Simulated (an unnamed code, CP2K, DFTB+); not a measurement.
**Mg-Ca alloy (0001) slab (64 atoms), the built cell with every atom moved at random**

The starting structure: Hcp Mg (a = 3.209 Å, c = 5.211 Å), (0001) slab of 2 repeat layers, 4 x 4 surface cells, 12 Å of vacuum; 26 atoms Ca at random; atoms within 3.13 Å of the bottom held; every coordinate displaced by a Gaussian of 0.05 Å. Then every atom was moved at random, 0.02 Å r.m.s. a Cartesian component.

This is the built cell with every atom moved at random. Method: Kohn-Sham DFT, PBE, PAW, plane waves (unnamed code); cutoff 420 eV, Γ point, fermi-dirac smearing of 0.05 eV.

Extended XYZ; positions in Å, forces in eV/Å:

```xyz
64
Lattice="12.836 0.000 0.000 6.418 11.116 0.000 0.000 0.000 19.817" Properties=species:S:1:pos:R:3:forces:R:3 pbc="T T T"
Ca 6.532 11.111 6.026 -0.617 -1.155 -0.944
Mg 12.794 1.867 8.617 -0.106 -0.057 0.218
Ca 19.230 11.110 11.270 0.932 -0.061 -0.399
Mg 12.921 1.865 13.856 0.275 0.081 0.453
Ca 3.257 0.005 6.055 -0.675 -0.883 -1.528
Ca 3.164 1.752 8.713 -0.160 0.610 0.053
Mg 9.682 11.050 11.207 -0.088 -0.470 0.686
Mg 3.255 1.829 13.850 -0.081 -0.452 0.163
Ca 1.581 2.726 6.031 0.282 1.187 -1.054
Mg 14.402 4.656 8.560 0.159 -0.163 -0.239
Ca 14.379 2.774 11.327 0.373 -0.492 0.173
Mg 14.511 4.621 13.849 -0.191 0.067 0.452
Ca 6.390 0.092 5.837 1.575 -0.478 -0.825
Mg 6.441 1.911 8.553 0.238 -0.350 0.049
Mg 6.499 0.061 11.145 -0.390 -0.416 -0.002
Mg 6.459 1.807 13.845 -0.576 -0.159 0.100
Ca 4.891 2.707 6.047 0.238 1.598 -0.960
Mg 4.753 4.668 8.617 0.084 0.119 -0.411
Ca 4.789 2.728 11.165 0.286 -0.674 0.534
Ca 4.879 4.700 13.843 -0.591 -0.328 1.744
Mg 3.192 5.462 6.039 0.154 0.745 -0.006
Mg 16.024 7.416 8.610 0.329 0.171 -0.015
Ca 3.207 5.526 11.256 -0.151 0.989 -0.334
Mg 16.087 7.506 13.854 -0.147 -0.266 0.058
Mg 16.012 11.062 5.956 0.016 -0.296 0.154
Mg 9.559 1.915 8.613 0.076 -0.512 -0.585
Ca 16.092 11.112 11.179 -0.492 -0.455 -0.861
Ca 9.658 1.842 13.744 0.021 0.172 1.818
Mg 8.080 2.734 6.067 0.060 0.376 -0.196
Mg 8.015 4.570 8.583 0.232 0.315 -0.480
Ca 7.995 2.812 11.173 -0.159 -0.328 -0.034
Ca 7.982 4.623 13.915 0.126 -0.246 1.093
Mg 6.534 5.658 5.994 -0.185 -0.147 0.016
Mg 6.348 7.347 8.616 0.116 0.444 -0.159
Ca 6.505 5.502 11.202 0.145 1.242 -0.547
Mg 6.529 7.383 13.811 -0.557 0.501 0.027
Mg 4.833 8.368 6.011 -0.152 -0.340 0.060
Mg 17.743 10.238 8.623 -0.396 -0.338 -0.404
Mg 4.853 8.341 11.225 0.007 -0.319 -0.271
Ca 17.767 10.209 13.821 0.086 -0.749 1.574
Ca 11.254 2.687 6.024 -0.928 0.662 -0.977
Mg 11.205 4.500 8.735 -0.270 0.528 -0.907
Ca 11.170 2.890 11.213 0.081 -0.563 -0.146
Ca 11.214 4.713 13.842 0.896 -0.251 1.244
Mg 9.674 5.555 6.019 -0.277 -0.130 -0.020
Mg 9.629 7.424 8.551 -0.660 -0.384 0.456
Mg 9.609 5.559 11.216 0.082 0.540 -0.572
Ca 9.561 7.369 13.804 0.508 1.107 0.886
Mg 7.994 8.238 5.956 -0.106 -0.139 0.044
Mg 8.033 10.191 8.552 -0.296 -0.662 0.491
Mg 8.074 8.418 11.253 -0.016 -0.187 -0.418
Mg 7.940 10.094 13.893 0.874 0.434 0.158
Mg 12.813 5.511 5.919 0.244 0.209 -0.085
Ca 12.839 7.399 8.618 0.412 -0.604 -0.016
Ca 12.875 5.456 11.187 -0.154 1.245 0.512
Mg 12.944 7.373 13.854 0.181 0.046 -0.068
Ca 11.235 8.304 6.053 -0.129 -0.787 -1.845
Ca 11.234 10.150 8.564 0.193 0.503 1.218
Mg 11.315 8.333 11.256 -0.079 0.085 0.289
Mg 11.315 10.183 13.765 -0.602 0.234 0.011
Mg 14.520 8.285 6.000 0.264 -0.073 -0.129
Mg 14.421 10.117 8.623 0.348 0.271 -0.285
Mg 14.567 8.399 11.214 -0.265 -0.195 -0.148
Ca 14.387 10.197 13.802 -0.400 -0.371 1.138
```

Only the Γ point is sampled, in a cell whose shortest periodic width is 11 Å, which is coarse for a cell with partly filled levels.

The r.m.s. force component is 0.573 eV/Å; the longest force, 2.01 eV/Å, acts on Ca57, a held atom.

Measured cost: 22 s on 4 threads of Intel Xeon Platinum 8488C (Sapphire Rapids), shared host (unnamed code, SCF, PBE, Ca13Mg19, 64 atoms, k-mesh 1×1×1, cutoff 420 eV).

[Logs are printed without paths, hosts, clocks, repeated set-up lines and the standing remarks that a program may print on its own settings, such as how far it seeks lower states.]

[Hosts, paths, dates, database ids (printed as entryN), source tags and the programs' standing remarks are cut or masked in the printed files.]
